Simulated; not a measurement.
# The stack of 2H-WSSe under 1T-HfO2, shifted by two thirds of the diagonal under a gate, part 2 of 2

How does the stack of 2H-WSSe under 1T-HfO2, shifted by two thirds of the diagonal take up charge from its gate?

Plane-wave DFT, PBEsol-D3(BJ), built-in PAW.

So far. Step 8 (Gated layer, added electrons 11×10¹³ per cm², start …): Against the uncharged case this takes +8.38 V.

**9. Gated layer, added electrons -2×10¹³ per cm²**

Input file input.yaml:

```yaml
crystal:
  lattice:
    - [3.1954975007, 0.0, 0.0]
    - [-1.5977487504, 2.7673820133, 0.0]
    - [0.0, 0.0, 47.4687361948]
  atoms:
    - { symbol: Se, position: [0.3333333333, 0.6666666667, 0.411850021] }
    - { symbol: W, position: [0.0, 0.0, 0.4478119265] }
    - { symbol: S, position: [0.3333333333, 0.6666666667, 0.4800928078] }
    - { symbol: O, position: [0.3333333333, 0.6666666667, 0.5471303398] }
    - { symbol: Hf, position: [0.6666666667, 0.3333333333, 0.5675903947] }
    - { symbol: O, position: [0.0, 0.0, 0.588149979] }
  periodic: [true, true, false]
  symmetry: { detect: true }
total_charge: 0.017686
kpoints:
  mp_grid: { grid: [54, 54, 1] }
  band_path:
    path: [[0, 0, 0], [0.5, 0, 0], [0.33333333, 0.33333333, 0], [0, 0, 0]]
    npoints: 16
hamiltonian:
  xc: pbesol
  dispersion: d3bj
scf:
  occupations: { method: fermi_dirac, width: 0.02585 }
  convergence: { dr2_threshold: 1.0e-10 }
output:
  forces: true
  eigenvalues: true
  dos: { projected: true, e_range: [-3, 3], de: 0.01 }
  write_potential: true
  write_density: true
  volumetric_format: npy
  elf: true
external_charges:
  - { charge: 0, barrier: 10, axis: 3, height: 30.419, sigma: 0.25 }
  - { charge: -0.017686, axis: 3, height: 31.919, sigma: 0.33 }
```

On the command line:

```console
> dft run input.yaml --threads 4 --pin off --max-ram 12288MiB --backend cpu --events-out ev --progress --plain --runs-dir out
```

Wall time 6.4 min (4 threads of Intel Xeon Platinum 8259CL at 2.50GHz (Skylake/Cascade Lake), shared host); peak memory 3.4 GiB.

The density of states has structure finer than the step of the table below, so its rows give means over 0.1 eV, whole bins alone (the curve runs from -3 to 2 eV). Peaks (eV: height): -2.91: 8.81, -2.67: 7.16, -2.26: 8.82, -2.01: 12.9, -1.92: 10.4, -1.75: 9.52, -0.67: 7.11.

The density of states by energy, zero at the Fermi level; means over each step:

energy (eV), density of states (states/eV a cell) and a bar:
```
     -2.9        6.8 ########################
     -2.8        4.2 ##############
     -2.7        5.2 ##################
     -2.6        4.4 ###############
     -2.5        3.5 ############
     -2.4        2.5 #########
     -2.3        4.2 ##############
     -2.2        5.4 ###################
     -2.1        5.2 ##################
     -2.0        8.7 ##############################
     -1.9        8.2 ############################
     -1.8        5.4 ###################
     -1.7        4.5 ################
     -1.6        3.2 ###########
     -1.5        3.0 ##########
     -1.4        2.6 #########
     -1.3        2.3 ########
     -1.2        3.3 ###########
     -1.1        0.6 ##
     -1.0        0.9 ###
     -0.9        1.3 #####
     -0.8        1.8 ######
     -0.7        4.0 ##############
     -0.6        3.2 ###########
     -0.5        2.4 ########
     -0.4        2.0 #######
     -0.3        1.5 #####
     -0.2        1.3 ####
     -0.1        1.3 #####
      0.0        0.4 #
      0.1        0.0 
      0.2        0.0 
      0.3        0.0 
      0.4        0.0 
      0.5        0.0 
      0.6        0.0 
      0.7        0.0 
      0.8        0.0 
      0.9        0.0 
      1.0        0.0 
      1.1        0.0 
      1.2        0.0 
      1.3        0.0 
      1.4        0.0 
      1.5        0.0 
      1.6        0.0 
      1.7        0.0 
      1.8        0.0 
      1.9        1.6 #####
```

Against the uncharged case this takes -2.78 V.

**10. Gated layer, added electrons -6×10¹³ per cm²**

input.yaml, as its differences from that of step 9:

```diff
@@ -14,3 +14,3 @@
   symmetry: { detect: true }
-total_charge: 0.017686
+total_charge: 0.053059
 kpoints:
@@ -36,2 +36,2 @@
   - { charge: 0, barrier: 10, axis: 3, height: 30.419, sigma: 0.25 }
-  - { charge: -0.017686, axis: 3, height: 31.919, sigma: 0.33 }
+  - { charge: -0.053059, axis: 3, height: 31.919, sigma: 0.33 }
```

It took 5.6 min on 4 threads; peak memory 3.4 GiB; 22 min of CPU time.

Against the uncharged case this takes -6.38 V.

**11. The series together**

This step: plane-wave DFT, PBEsol-D3(BJ), built-in PAW; charging by gates.

The potential behind each gate is read from every run and counted from the uncharged case.

Voltage on the gate against the layer's Fermi level, from the uncharged case. Table of gate voltage by added electrons:

| added electrons (10¹³ per cm²) | gate voltage (V) |
| --- | --- |
| -6.00 | -6.38 |
| -2.00 | -2.78 |
| 0.00 | 0 |
| 1.00 | 1.82 |
| 2.00 | 2.75 |
| 4.00 | 4.09 |
| 7.00 | 5.95 |
| 11.00 | 8.38 |

Charge step over voltage step between neighbouring densities. Total capacitance against added electrons:

| added electrons (10¹³ per cm²) | total capacitance (µF/cm²) |
| --- | --- |
| -4.00 | 1.78 |
| -1.00 | 1.15 |
| 0.50 | 0.879 |
| 1.50 | 1.72 |
| 3.00 | 2.40 |
| 5.50 | 2.59 |
| 9.00 | 2.64 |

Work function of the face away from the gate. The work function of the far face by added electrons:

```csv
added electrons (1e13 /cm²),work function of the far face (eV)
-6.00,5.09
-2.00,5.11
0.00,4.21
1.00,3.33
2.00,3.33
4.00,3.33
7.00,3.33
11.00,3.33
```

By hand: 10¹³ electrons per cm² are 0.001 e/Å², which by Gauss's law end a field of 0.181 V/Å. At 11×10¹³ electrons per cm² the field towards a gate is 1.990 V/Å, which over the 4 Å from the outer atoms would drop 7.96 V; the run needs 8.38 V.

**12. Varying the input**

This step: plane-wave DFT, PBEsol-D3(BJ), built-in PAW.

A run with a changed input: it repeats the earlier run at 1 × 10¹³ added electrons per cm² with scf.algorithm to direct_min, kpoints.mp_grid.shift to [0.5, 0.5, 0.0], scf.occupations.method from fermi_dirac to gaussian and scf.occupations.width from 0.02585 to 0.2.

input.yaml, the sections that differ from step 10:

```yaml
total_charge: -0.008843
kpoints:
  mp_grid: { grid: [54, 54, 1], shift: [0.5, 0.5, 0.0] }
scf:
  occupations: { method: gaussian, width: 0.2 }
  convergence: { dr2_threshold: 1.0e-10 }
  algorithm: direct_min
output:
  forces: true
  eigenvalues: true
  write_potential: true
  write_density: true
  volumetric_format: npy
external_charges:
  - { charge: 0, barrier: 10, axis: 3, height: 30.419, sigma: 0.25 }
  - { charge: 0.008843, axis: 3, height: 31.919, sigma: 0.33 }
# crystal, hamiltonian: as in step 10
```

Wall time 2.7 s (4 threads); peak memory 0.63 GiB.

The program refused the input before any cycle.

The program's message: “Error: memory limit exceeded: the `scf loop` phase needs 21.44 GiB against the run's memory maximum of 12.00 GiB; largest carriers: free-energy minimisation 16.19 GiB, wavefunctions 4.16 GiB, unmodell …”

**13. A changed input**

Another changed input: it repeats the earlier run at 1 × 10¹³ added electrons per cm² with scf.eigensolver.kind to davidson and basis.precision to f64.

input.yaml, as its differences from that of step 12:

```diff
@@ -16,3 +16,3 @@
 kpoints:
-  mp_grid: { grid: [54, 54, 1], shift: [0.5, 0.5, 0.0] }
+  mp_grid: { grid: [54, 54, 1] }
 hamiltonian:
@@ -21,5 +21,5 @@
 scf:
-  occupations: { method: gaussian, width: 0.2 }
+  occupations: { method: fermi_dirac, width: 0.02585 }
   convergence: { dr2_threshold: 1.0e-10 }
-  algorithm: direct_min
+  eigensolver: { kind: davidson }
 output:
@@ -33 +33,3 @@
   - { charge: 0.008843, axis: 3, height: 31.919, sigma: 0.33 }
+basis:
+  precision: f64
```

It took 6.7 min on 4 threads; peak memory 2.6 GiB; 26 min of CPU time.

This step gave:

```
energy at zero smearing                                                             : -33293.6653 eV
potential beyond the upper barrier and gate, less the barrier, from the Fermi level : 2.895 eV
```

Force by atom:

| atom | x (eV/Å) | y (eV/Å) | z (eV/Å) | size |
| --- | --- | --- | --- | --- |
| Se1 | 0.000 | 0.000 | -0.015 | 0.015 |
| W2 | 0.000 | 0.000 | 0.016 | 0.016 |
| S3 | 0.000 | 0.000 | -0.005 | 0.005 |
| O4 | 0.000 | 0.000 | 0.083 | 0.083 |
| Hf5 | 0.000 | 0.000 | -0.171 | 0.171 |
| O6 | 0.000 | 0.000 | 0.066 | 0.066 |

```
                                                                                quantity  this run  earlier run  difference
potential beyond the upper barrier and gate, less the barrier, from the Fermi level (eV)     2.895        2.895           0
```

Nothing in the table moves by 0.01 in its unit.

**14. Summary of results**

| Item | Value |
| --- | --- |
| gap with uncharged gates | 1.82 eV |
| gate voltage at 6×10¹³ holes per cm² | -6.38 V |
| gate voltage at 11×10¹³ electrons per cm² | +8.38 V |
| total capacitance near 9×10¹³ electrons per cm² | 2.64 µF/cm² |

**Reading.** Putting 11×10¹³ electrons per cm² on the layer takes +8.38 V on the gate; how far the Fermi level moves against the bands is taken for single layers without spin and with an even electron count alone. Between the first holes and the first electrons the voltage runs over 4.60 V: the drop across the plates for that charge, plus the way of the Fermi level through the region of the 1.82 eV gap. The zero of the voltage lies where the smearing puts the uncharged Fermi level. Plates 4 Å apart would give 2.21 µF/cm² in vacuum; the computed total runs from 0.88 to 2.64 µF/cm². A value over that of the plates means that the screening charge has its centre outside the outer atoms; a low density of states works the other way. Few carriers sample few k-points, so the slopes at the lowest densities depend on the mesh and on the temperature. The gates are charged sheets behind model barriers, not atoms. Spin-orbit coupling is left out, which matters for the bands of elements this heavy. With this functional, D3(BJ) tends to leave the relaxed cell short of measured lattice constants, by some per cent.

[Logs are printed without paths, hosts, clocks, repeated set-up lines and the standing remarks that a program may print on its own settings, such as how far it seeks lower states.]

[Hosts, paths, dates, database ids (printed as entryN), source tags and the programs' standing remarks are cut or masked in the printed files.]

[Maps of the electrostatic potential energy from the program leave out the sawtooth potential of an applied field or a dipole correction, so their vacuum need not be flat; planar profiles and work functions include it.]
